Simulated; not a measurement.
**λ, α²F and ρ(T) of SrInNi in the AlB2 type**

How good a conductor is SrInNi in the AlB2 type when only phonons scatter, and how much computing does the answer need?

Main program and level: unnamed code; DFT PBE, scalar-relativistic, plane waves, PAW; PAW set soft_1.

The structure was built from a prototype and need not be the compound's stable phase.

## Step 1: The structure

The structure is hexagonal, space group P-6m2 (No. 187). Conventional cell: a = 4.680 Å, b = 4.680 Å, c = 4.914 Å, α = 90.00°, β = 90.00°, γ = 120.00°. Nearest to Sr lie 6 Ni at 3.65 Å and 6 In at 3.65 Å. Nearest to In lie 3 Ni at 2.70 Å and 6 Sr at 3.65 Å. Ni has 3 In at 2.70 Å and 6 Sr at 3.65 Å nearest. Farther neighbours are not listed.

## Step 2: Relaxation

The structure is brought to rest under this functional.

The input, input.yaml:

```yaml
crystal:
  lattice:
    - [4.67972, 0.0, 0.0]
    - [-2.33986, 4.05276, 0.0]
    - [0.0, 0.0, 4.91371]
  atoms:
    - { symbol: Sr, position: [0.0, 0.0, 0.0] }
    - { symbol: In, position: [0.33333333, 0.66666667, 0.5] }
    - { symbol: Ni, position: [0.66666667, 0.33333333, 0.5] }
kpoints:
  mp_grid: { grid: [9, 9, 6] }
hamiltonian:
  xc: pbe
  pseudopotentials: { kind: paw, paw: { folder: soft_1 } }
scf:
  occupations: { method: gaussian, width: 0.1 }
output:
  forces: true
  stress: true
  eigenvalues: true
relax:
  adjacent_minimum: "off"
  f_tol: 0.005
  max_steps: 80
  cell: { stress_tol: 0.05 }
```

Command:

```console
dft run input.yaml --threads 4 --pin off --max-ram 12288MiB --backend cpu --events-out ev --progress --plain --runs-dir out
```

Numbers of over 12 decimals in the logs are rounded to 6 here.

The log of the run:

```text
Engine: dft, x86_64-unknown-linux-gnu
Pseudopotentials: kind: paw
Pseudopotential: Sr, paw, valence charge 10, recommended cutoff 420 eV (normal), soft_1/Sr.paw
Pseudopotential: In, paw, valence charge 13, recommended cutoff 420 eV (normal), soft_1/In.paw
Pseudopotential: Ni, paw, valence charge 18, recommended cutoff 420 eV (normal), soft_1/Ni.paw
Functional definition: PBE
  parameter kappa = 0.804
  parameter beta = 0.066725
  exchange = pbe_x(kappa = kappa, mu = beta*pi^2/3)
  correlation = pbe_c(beta = beta)
Crystal: 3 atoms, lattice volume = 93.192 Å³
Basis set: ecut = 420 eV, 1847 PW (Γ), exchange–correlation on 64×64×72 points (8 copies of the dense FFT grid, shifted against one another)
Bands: 25, of which v1, the nominal top of the filled ones, is band 21 counted from 1 (20 counted from 0)
Symmetry: 12 space group operations
Space group: P-6m2 (ITA 187), of the structure as read, at distance tolerance 4.5e-5 Å
k-points: 48 of 486 (time reversal used)
Non-local potential: Sr, projectors of the file, l = 0: 3, l = 1: 2, l = 2: 2
Non-local potential: In, projectors of the file, l = 0: 2, l = 1: 2, l = 2: 2, l = 3: 1
Non-local potential: Ni, projectors of the file, l = 0: 3, l = 1: 2, l = 2: 3, l = 3: 1
PAW form: soft (Blöchl's): semilocal exchange-correlation on the pseudo side does not see the compensation charge
PAW one-centre angular grid: Sr, 110 points (default); XC on 64 Gauss nodes
PAW one-centre angular grid: In, 590 points (default); XC on 64 Gauss nodes
PAW one-centre angular grid: Ni, 590 points (default); XC on 64 Gauss nodes
Initial density: superposition of atomic densities (chi_scale 0.1, normalization cell, long waves kept (reshape's long-wave potential 0.00 eV rms))
Initial wavefunctions: pseudopotential atomic-orbital guess
Functional: x = pbe(κ = 0.804, μ = 0.219515), c = pbe(β = 0.066725)
SCF iter   1: F=—  HF=-14982.775156 eV  |F-HF|=—  |Δ(HF+E_count)|=         —  Δρ=6.10e-2  dr2=3.93e0  ethr=3.10e-3  ⟨swp⟩=7.6  Hψ=6436  notcnv=0
preconditioner: auto → Kerker (q_TF=auto, 2.379 Å⁻¹)  [metal: Δε(μ)=0.026 eV  Ē_g=10.753 eV  σ=0.100 eV  W_gap=0.14  n_scr=20 (ndim 8)  ℏωp=21.4 eV  f_vac=0.000  D(μ)=2.32/eV (n_scr^D=20)]
SCF iter   2: F=—  HF=-14982.358628 eV  |F-HF|=—  |Δ(HF+E_count)|=   4.17e-1  Δρ=1.77e-2  dr2=5.91e-1  ethr=3.10e-3  ⟨swp⟩=3.5  Hψ=2413  notcnv=0  defer=17
SCF iter   3: F=—  HF=-14982.221607 eV  |F-HF|=—  |Δ(HF+E_count)|=   1.37e-1  Δρ=8.75e-3  dr2=1.23e-1  ethr=1.44e-3  ⟨swp⟩=2.6  Hψ=1778  notcnv=0  defer=17
SCF iter   4: F=—  HF=-14982.198978 eV  |F-HF|=—  |Δ(HF+E_count)|=   2.26e-2  Δρ=4.73e-3  dr2=1.84e-2  ethr=2.99e-4  ⟨swp⟩=2.5  Hψ=2207  notcnv=0  defer=17
SCF iter   5: F=—  HF=-14982.198486 eV  |F-HF|=—  |Δ(HF+E_count)|=   4.92e-4  Δρ=1.28e-3  dr2=1.73e-3  ethr=4.48e-5  ⟨swp⟩=2.3  Hψ=1567  notcnv=0  defer=17
SCF iter   6: F=—  HF=-14982.198071 eV  |F-HF|=—  |Δ(HF+E_count)|=   4.14e-4  Δρ=9.03e-4  dr2=8.46e-4  ethr=4.21e-6  ⟨swp⟩=2.0  Hψ=1532  notcnv=0  defer=17
SCF iter   7: F=—  HF=-14982.198061 eV  |F-HF|=—  |Δ(HF+E_count)|=   1.02e-5  Δρ=4.89e-4  dr2=2.48e-4  ethr=2.06e-6  ⟨swp⟩=1.7  Hψ=1500  notcnv=0  defer=17
SCF iter   8: F=—  HF=-14982.198059 eV  |F-HF|=—  |Δ(HF+E_count)|=   1.82e-6  Δρ=1.55e-4  dr2=3.14e-5  ethr=6.05e-7  ⟨swp⟩=1.0  Hψ=1183  notcnv=0  defer=17
SCF iter   9: F=—  HF=-14982.198050 eV  |F-HF|=—  |Δ(HF+E_count)|=   8.86e-6  Δρ=2.54e-5  dr2=1.16e-6  ethr=7.67e-8  ⟨swp⟩=2.0  Hψ=1362  notcnv=0  defer=17
SCF iter  10: F=—  HF=-14982.198050 eV  |F-HF|=—  |Δ(HF+E_count)|=   1.04e-7  Δρ=1.04e-5  dr2=1.26e-7  ethr=2.84e-9  ⟨swp⟩=2.2  Hψ=1613  notcnv=0  defer=17
SCF iter  11: F=-14982.198050 eV  HF=-14982.198050 eV  |F-HF|=6.68e-9  |Δ(HF+E_count)|=   1.67e-8  Δρ=4.16e-6  dr2=1.25e-8  ethr=2.44e-10  ⟨swp⟩=8.1  Hψ=5396  notcnv=0
SCF 1 converged in 11 iterations: F = -14982.198050 eV  dr2 = 1.25e-8
  greatest PAW one-centre occupation: 1.001 electrons in one spin orbital (limit 2), on the Ni atom at site 2 (counted from 0), in its partial waves of l = 1
relax step   1: F+E_penalty+E_count = -14982.19805015 eV  Δ(F+E_penalty+E_count) = +0.000e0 eV  max|allowed force component| = 5.243e-17 eV/Å  Δτ_max = 0.0000 Å  P = -5.056 GPa  Ω = 93.192 Å³  (11 SCF iters, dr2 threshold 1.00e-7 eV, accepted)
Crystal: 3 atoms, lattice volume = 82.208 Å³
Basis set: ecut = 420 eV, 1617 PW (Γ), exchange–correlation on 64×64×72 points (8 copies of the dense FFT grid, shifted against one another)
Initial density: handed on by an earlier stage of this run
Initial wavefunctions: those handed on with the density
iter 1 solved again at ethr=8.01e-5 eV; its pass at ethr=3.10e-3 eV (dr2=3.28e-2 eV) is discarded
SCF iter   1: F=—  HF=-14982.436418 eV  |F-HF|=—  |Δ(HF+E_count)|=         —  Δρ=6.20e-3  dr2=3.43e-2  ethr=8.01e-5  ⟨swp⟩=1.8  Hψ=7440  notcnv=0
preconditioner: auto → Kerker (q_TF=auto, 2.430 Å⁻¹)  [metal: Δε(μ)=0.038 eV  Ē_g=11.271 eV  σ=0.100 eV  W_gap=0.21  n_scr=20 (ndim 8)  ℏωp=22.8 eV  f_vac=0.000  D(μ)=2.22/eV (n_scr^D=20)]
SCF iter   2: F=—  HF=-14982.429798 eV  |F-HF|=—  |Δ(HF+E_count)|=   6.62e-3  Δρ=2.42e-3  dr2=9.85e-3  ethr=8.01e-5  ⟨swp⟩=2.1  Hψ=1796  notcnv=0
SCF iter   3: F=—  HF=-14982.426923 eV  |F-HF|=—  |Δ(HF+E_count)|=   2.87e-3  Δρ=9.89e-4  dr2=1.89e-3  ethr=2.40e-5  ⟨swp⟩=2.0  Hψ=1445  notcnv=0
SCF iter   4: F=—  HF=-14982.426337 eV  |F-HF|=—  |Δ(HF+E_count)|=   5.87e-4  Δρ=4.29e-4  dr2=1.38e-4  ethr=4.61e-6  ⟨swp⟩=2.2  Hψ=1888  notcnv=0
SCF iter   5: F=—  HF=-14982.426339 eV  |F-HF|=—  |Δ(HF+E_count)|=   2.39e-6  Δρ=1.49e-4  dr2=2.10e-5  ethr=3.35e-7  ⟨swp⟩=2.0  Hψ=1453  notcnv=0
SCF iter   6: F=—  HF=-14982.426338 eV  |F-HF|=—  |Δ(HF+E_count)|=   9.97e-7  Δρ=5.08e-5  dr2=2.98e-6  ethr=5.13e-8  ⟨swp⟩=2.0  Hψ=1507  notcnv=0
SCF iter   7: F=—  HF=-14982.426338 eV  |F-HF|=—  |Δ(HF+E_count)|=   3.24e-7  Δρ=1.34e-5  dr2=3.22e-7  ethr=7.27e-9  ⟨swp⟩=2.1  Hψ=1794  notcnv=0
SCF iter   8: F=-14982.426337 eV  HF=-14982.426338 eV  |F-HF|=1.96e-8  |Δ(HF+E_count)|=   6.96e-8  Δρ=3.88e-6  dr2=3.12e-8  ethr=7.32e-10  ⟨swp⟩=6.8  Hψ=5391  notcnv=0
SCF 2 converged in 8 iterations: F = -14982.426337 eV  dr2 = 3.12e-8
relax step   2: F+E_penalty+E_count = -14982.42633749 eV  Δ(F+E_penalty+E_count) = -2.283e-1 eV  max|allowed force component| = 1.234e-16 eV/Å  Δτ_max = 0.0000 Å  P = -0.968 GPa  Ω = 82.208 Å³  energy of the carried Pulay correction = +1.373e-3 eV  (8 SCF iters, dr2 threshold 3.00e-7 eV, accepted)
Crystal: 3 atoms, lattice volume = 79.534 Å³
Basis set: ecut = 420 eV, 1545 PW (Γ), exchange–correlation on 64×64×72 points (8 copies of the dense FFT grid, shifted against one another)
iter 1 solved again at ethr=9.99e-6 eV; its pass at ethr=3.10e-3 eV (dr2=4.10e-3 eV) is discarded
SCF iter   1: F=—  HF=-14982.439323 eV  |F-HF|=—  |Δ(HF+E_count)|=         —  Δρ=2.41e-3  dr2=4.33e-3  ethr=9.99e-6  ⟨swp⟩=2.2  Hψ=7640  notcnv=0
preconditioner: auto → Kerker (q_TF=auto, 2.443 Å⁻¹)  [metal: Δε(μ)=0.039 eV  Ē_g=11.403 eV  σ=0.100 eV  W_gap=0.21  n_scr=20 (ndim 8)  ℏωp=23.2 eV  f_vac=0.000  D(μ)=1.94/eV (n_scr^D=8)]
SCF iter   2: F=—  HF=-14982.438716 eV  |F-HF|=—  |Δ(HF+E_count)|=   6.07e-4  Δρ=7.94e-4  dr2=8.95e-4  ethr=9.99e-6  ⟨swp⟩=1.6  Hψ=1462  notcnv=0
SCF iter   3: F=—  HF=-14982.438469 eV  |F-HF|=—  |Δ(HF+E_count)|=   2.47e-4  Δρ=3.21e-4  dr2=1.89e-4  ethr=2.18e-6  ⟨swp⟩=1.9  Hψ=1409  notcnv=0
SCF iter   4: F=—  HF=-14982.438420 eV  |F-HF|=—  |Δ(HF+E_count)|=   4.89e-5  Δρ=2.57e-4  dr2=4.40e-5  ethr=4.60e-7  ⟨swp⟩=3.0  Hψ=2278  notcnv=0
SCF iter   5: F=—  HF=-14982.438417 eV  |F-HF|=—  |Δ(HF+E_count)|=   3.08e-6  Δρ=3.61e-5  dr2=1.69e-6  ethr=1.07e-7  ⟨swp⟩=2.0  Hψ=1360  notcnv=0
SCF iter   6: F=—  HF=-14982.438417 eV  |F-HF|=—  |Δ(HF+E_count)|=   1.08e-7  Δρ=1.97e-5  dr2=3.84e-7  ethr=7.32e-10  ⟨swp⟩=7.7  Hψ=6141  notcnv=0
SCF iter   7: F=-14982.438417 eV  HF=-14982.438417 eV  |F-HF|=5.19e-8  |Δ(HF+E_count)|=   3.00e-8  Δρ=5.27e-6  dr2=3.91e-8  ethr=7.32e-10  ⟨swp⟩=5.2  Hψ=4638  notcnv=0
SCF 3 converged in 7 iterations: F = -14982.438417 eV  dr2 = 3.91e-8
relax step   3: F+E_penalty+E_count = -14982.43841718 eV  Δ(F+E_penalty+E_count) = -1.208e-2 eV  max|allowed force component| = 8.635e-17 eV/Å  Δτ_max = 0.0000 Å  P = +0.247 GPa  Ω = 79.534 Å³  energy of the carried Pulay correction = +1.720e-3 eV  (7 SCF iters, dr2 threshold 3.00e-7 eV, accepted)
[...]
relax step   4: F+E_penalty+E_count = -14982.44088991 eV  Δ(F+E_penalty+E_count) = -2.473e-3 eV  max|allowed force component| = 6.476e-17 eV/Å  Δτ_max = 0.0000 Å  P = +0.092 GPa  Ω = 79.397 Å³  energy of the carried Pulay correction = +1.730e-3 eV  (6 SCF iters, dr2 threshold 3.00e-7 eV, accepted)
[...]
relax step   5: F+E_penalty+E_count = -14982.44104171 eV  Δ(F+E_penalty+E_count) = -1.518e-4 eV  max|allowed force component| = 9.869e-17 eV/Å  Δτ_max = 0.0000 Å  P = +0.002 GPa  Ω = 79.446 Å³  energy of the carried Pulay correction = +1.721e-3 eV  (6 SCF iters, dr2 threshold 5.87e-8 eV, accepted)
Basis set: ecut = 420 eV, 1545 PW (Γ), exchange–correlation on 60×60×64 points (8 copies of the dense FFT grid, shifted against one another)
Initial wavefunctions: pseudopotential atomic-orbital guess (no wavefunctions were taken with the density)
iter 1 solved again at ethr=2.34e-5 eV; its pass at ethr=3.10e-3 eV (dr2=9.61e-3 eV) is discarded
SCF iter   1: F=—  HF=-14982.438959 eV  |F-HF|=—  |Δ(HF+E_count)|=         —  Δρ=2.27e-4  dr2=1.41e-5  ethr=2.34e-5  ⟨swp⟩=2.2  Hψ=8190  notcnv=0
eigensolver tolerance schedule: the retry pair's looser diagonalisation over-reported the residual by 680.87 of it (diagonalisation noise at an unbounded share of the residual, at the tolerance the schedule requests for it); recorded, not acted on — ethr = c·dr2/N_el stays at c = 1.0e-1
preconditioner: auto → Kerker (q_TF=auto, 2.443 Å⁻¹)  [metal: Δε(μ)=0.057 eV  Ē_g=11.424 eV  σ=0.100 eV  W_gap=0.31  n_scr=20 (ndim 8)  ℏωp=23.2 eV  f_vac=0.000  D(μ)=1.97/eV (n_scr^D=8)]
SCF iter   2: F=—  HF=-14982.439056 eV  |F-HF|=—  |Δ(HF+E_count)|=   9.71e-5  Δρ=2.06e-4  dr2=1.85e-5  ethr=3.44e-8  ⟨swp⟩=3.0  Hψ=2829  notcnv=0
SCF iter   3: F=—  HF=-14982.439046 eV  |F-HF|=—  |Δ(HF+E_count)|=   9.26e-6  Δρ=4.68e-5  dr2=9.37e-7  ethr=3.44e-8  ⟨swp⟩=2.0  Hψ=1447  notcnv=0
SCF iter   4: F=—  HF=-14982.439046 eV  |F-HF|=—  |Δ(HF+E_count)|=   7.32e-7  Δρ=1.30e-5  dr2=9.91e-8  ethr=2.28e-9  ⟨swp⟩=2.0  Hψ=2111  notcnv=0
SCF iter   5: F=—  HF=-14982.439046 eV  |F-HF|=—  |Δ(HF+E_count)|=   3.53e-8  Δρ=5.63e-6  dr2=2.63e-8  ethr=2.42e-10  ⟨swp⟩=2.1  Hψ=2139  notcnv=0
SCF iter   6: F=—  HF=-14982.439046 eV  |F-HF|=—  |Δ(HF+E_count)|=   1.45e-9  Δρ=5.44e-7  dr2=1.68e-10  ethr=6.41e-11  ⟨swp⟩=1.1  Hψ=1205  notcnv=0
SCF iter   7: F=—  HF=-14982.439046 eV  |F-HF|=—  |Δ(HF+E_count)|=  4.00e-11  Δρ=1.82e-7  dr2=3.65e-11  ethr=1.00e-12  ⟨swp⟩=7.4  Hψ=6589  notcnv=0
SCF iter   8: F=-14982.439046 eV  HF=-14982.439046 eV  |F-HF|=3.64e-12  |Δ(HF+E_count)|=  1.09e-11  Δρ=1.00e-7  dr2=1.12e-11  ethr=1.00e-12  ⟨swp⟩=6.0  Hψ=5497  notcnv=0
SCF 6 converged in 8 iterations: F = -14982.439046 eV  dr2 = 1.12e-11
relax step   6: F+E_penalty+E_count = -14982.43904577 eV  Δ(F+E_penalty+E_count) = +1.996e-3 eV  max|allowed force component| = 9.560e-17 eV/Å  Δτ_max = 0.0000 Å  P = +0.003 GPa  Ω = 79.446 Å³  stress off target by 1.30e-2 GPa  SCF on the basis re-selected at this cell (its energy is not comparable with the rows above)  (8 SCF iters)
basis re-selected at this cell: Δ(F+E_penalty+E_count) = +1.996e-3 eV, ΔP = +0.001 GPa vs the last step (what re-selecting the basis moved, of the pressure what is left beyond the Pulay correction that the steps carried, after the strain that the cell walked since its last selection, with what the two solves' SCF thresholds leave and, on support functions, any second-order correction that the steps lacked; it is no measure of the basis error at this ecutwfc). The dense FFT grid was sized anew with the basis: this SCF ran on 30×30×32 points, the steps before it on 32×32×36, so part of this shift can come from that change (see relax.cell in the input reference). [rest of the remark cut]
SCF converged after 8 iterations
Free energy (F): -14982.439046 eV
Harris-Foulkes:  -14982.439046 eV  (|F-HF|=3.64e-12)
Internal energy: -14982.429174 eV  (E = F + TS)
E sigma→0 (E₀):  -14982.434110 eV
Entropy (-TS):   -0.009872 eV (-3.291 meV/atom)
Fermi energy:    9.125414 eV
--- Per-component energies (eV) ---
  E_band       = -555.199674
  E_kinetic    = 791.883668
  E_local      = -6341.471709  (includes V_loc(G=0)·N_el)
  E_nonlocal   = 445.083132
  E_hartree    = 2933.079847
  E_xc         = -430.305981
  E_vxc        = -389.322215  (∫ρ·V_xc dr)
  E_paw        = -8560.632876  (= ΣΔE_a)
  E_vpaw       = -927.533442  (= ΣTr[D̂ρ^β])
  E_aug_tail   = 0.001088  (compensation charges beyond the density's cutoff)
  E_ewald      = -3820.066344
  E_smearing   = -0.009872  (= −TS)
  E_closure    = -0.000000  (closes the sum)
  Σ components = -14982.439046   (vs F -14982.439046, Δ=0.00e0)
--- Forces (eV/Å), atoms counted from 1 ---
  atom   1  Sr     0.00000000     0.00000000     0.00000000
  atom   2  In     0.00000000    -0.00000000    -0.00000000
  atom   3  Ni    -0.00000000    -0.00000000    -0.00000000
  max |Σ_I F_I| component: 1.90e-16 eV/Å
--- Stress (GPa, compression-positive) ---
        0.010539       0.000000       0.000000
        0.000000       0.010539       0.000000
        0.000000       0.000000      -0.013012
  P = ⅓ Tr σ = 0.0027 GPa (0.027 kbar)
--- Band table (eV; the first three rows and the last of 48) ---
  k-point 0: bands = [... 17 lower, 8.0646, 8.0646, 10.0086, 10.5948, 10.5948, 10.6861, 12.9743, 13.7272]
  k-point 1: bands = [... 17 lower, 8.0478, 8.0478, 8.8870, 10.8141, 10.8141, 11.6826, 13.1077, 13.1077]
  k-point 2: bands = [... 17 lower, 8.0078, 8.0078, 8.3296, 11.4468, 11.4468, 12.5156, 12.5156, 12.8264]
  k-point 47: bands = [... 17 lower, 7.9152, 8.1539, 8.2474, 8.3738, 9.2146, 9.7977, 13.0588, 14.4763]
--- Relaxed structure (5 steps of the walk, 5 accepted, 1 SCFs on fresh bases) ---
  F+E_penalty+E_count = -14982.43904577 eV   max|allowed force component| = 9.560e-17 eV/Å   (the final SCF, on the basis selected at the relaxed cell)
  cell:  # Å, volume = 79.4458 Å³
    - [4.478924, 0.0, 0.0]
    - [-2.239462, 3.878862, 0.0]
    - [0.0, 0.0, 4.572912]
  atoms:
    - { symbol: Sr, position: [0, 0, 0.0] }
    - { symbol: In, position: [0.333333, 0.666667, 0.5] }
    - { symbol: Ni, position: [0.666667, 0.333333, 0.5] }
```

It took 57 s on 4 threads of AMD EPYC 7571, shared host; peak memory 0.56 GiB; 3.6 min of CPU time.

This run has no spin polarisation, although Ni can carry a moment.

Relaxation path:

| step | energy less that of the first step (eV) | largest force component (eV/Å) | pressure (GPa) | volume (Å³) |
| --- | --- | --- | --- | --- |
| 1 | 0.0000 | 0.0000 | -5.06 | 93.19 |
| 2 | -0.2283 | 0.0000 | -0.97 | 82.21 |
| 3 | -0.2404 | 0.0000 | 0.25 | 79.53 |
| 4 | -0.2428 | 0.0000 | 0.09 | 79.40 |
| 5 | -0.2430 | 0.0000 | 0.00 | 79.45 |
| 6* | -0.2410 | 0.0000 | 0.00 | 79.45 |

Relaxation steps marked * repeat the geometry before them on a plane-wave basis chosen anew for their cell, so energy and pressure can jump there.

Forces are held to the 12 operations that the run works with; a distortion that breaks them can't arise in this run.

| conventional cell, symmetrised | before | after | change |
| --- | --- | --- | --- |
| a (Å) | 4.680 | 4.479 | -4.3 % |
| b (Å) | 4.680 | 4.479 | -4.3 % |
| c (Å) | 4.914 | 4.573 | -6.9 % |
| volume (Å³/atom) | 31.06 | 26.48 | -14.8 % |

The relaxed structure:

```xyz
3
Lattice="4.4789 0.0000 0.0000 -2.2395 3.8789 0.0000 0.0000 0.0000 4.5729" Properties=species:S:1:pos:R:3 pbc="T T T"
Sr    0.0000    0.0000    0.0000
In    0.0000    2.5859    2.2865
Ni    2.2395    1.2930    2.2865
```

This step gave:

* pressure: 0.002688 GPa
* volume per atom: 26.48 Å³/atom
* metallic on mesh: yes
* gap on the k-mesh: 0 eV

The largest force is now zero by symmetry and the largest stress component 0.013 GPa.

## Step 3: Relaxing cell and atoms

The cell moved far, so the relaxation is started again from the new cell to confirm it.

input.yaml, the sections that differ from step 2:

```yaml
crystal:
  lattice:
    - [4.4789237598, 0.0, 0.0]
    - [-2.2394618799, 3.8788617576, 0.0]
    - [0.0, 0.0, 4.5729118001]
  atoms:
    - { symbol: Sr, position: [0.0, 0.0, 0.0] }
    - { symbol: In, position: [0.3333333333, 0.6666666667, 0.5] }
    - { symbol: Ni, position: [0.6666666667, 0.3333333333, 0.5] }
# kpoints, hamiltonian, scf, output, relax: as in step 2
```

The log of the run:

```text
[the first part of the log is left out]
  E_vxc        = -389.322213  (∫ρ·V_xc dr)
  E_paw        = -8560.632885  (= ΣΔE_a)
  E_vpaw       = -927.533472  (= ΣTr[D̂ρ^β])
  E_aug_tail   = 0.001088  (compensation charges beyond the density's cutoff)
  E_ewald      = -3820.066344
  E_smearing   = -0.009872  (= −TS)
  E_closure    = -0.000000  (closes the sum)
  Σ components = -14982.439046   (vs F -14982.439046, Δ=0.00e0)
[...]
--- Stress (GPa, compression-positive) ---
        0.010540       0.000000       0.000000
        0.000000       0.010540       0.000000
        0.000000       0.000000      -0.013011
  P = ⅓ Tr σ = 0.0027 GPa (0.027 kbar)
--- Band table (eV; the first three rows and the last of 48) ---
[...]
--- Relaxed structure (1 steps of the walk, 1 accepted, 1 SCFs on fresh bases) ---
[...]
cell:  # Å, volume = 79.4458 Å³
    - [4.478924, 0.0, 0.0]
    - [-2.239462, 3.878862, 0.0]
    - [0.0, 0.0, 4.5729118001]
  atoms:
    - { symbol: Sr, position: [0.0, 0.0, 0.0] }
    - { symbol: In, position: [0.333333, 0.666667, 0.500000] }
    - { symbol: Ni, position: [0.666667, 0.333333, 0.500000] }
```

The job ended after 17 s (4 threads; peak memory 0.52 GiB; 63 s of CPU time).

Little changed from the start: no atom moved by 0.005 Å and no cell edge by 0.1 %.

Numbers from this step:

```
pressure : 0.002689 GPa
```

The largest force is now zero by symmetry and the largest stress component 0.013 GPa.

[end of part 1 of 4]

[Logs are printed without paths, hosts, clocks, repeated set-up lines and the standing remarks that a program may print on its own settings, such as how far it seeks lower states.]

[Hosts, paths, dates, database ids (printed as entryN), source tags and the programs' standing remarks are cut or masked in the printed files.]
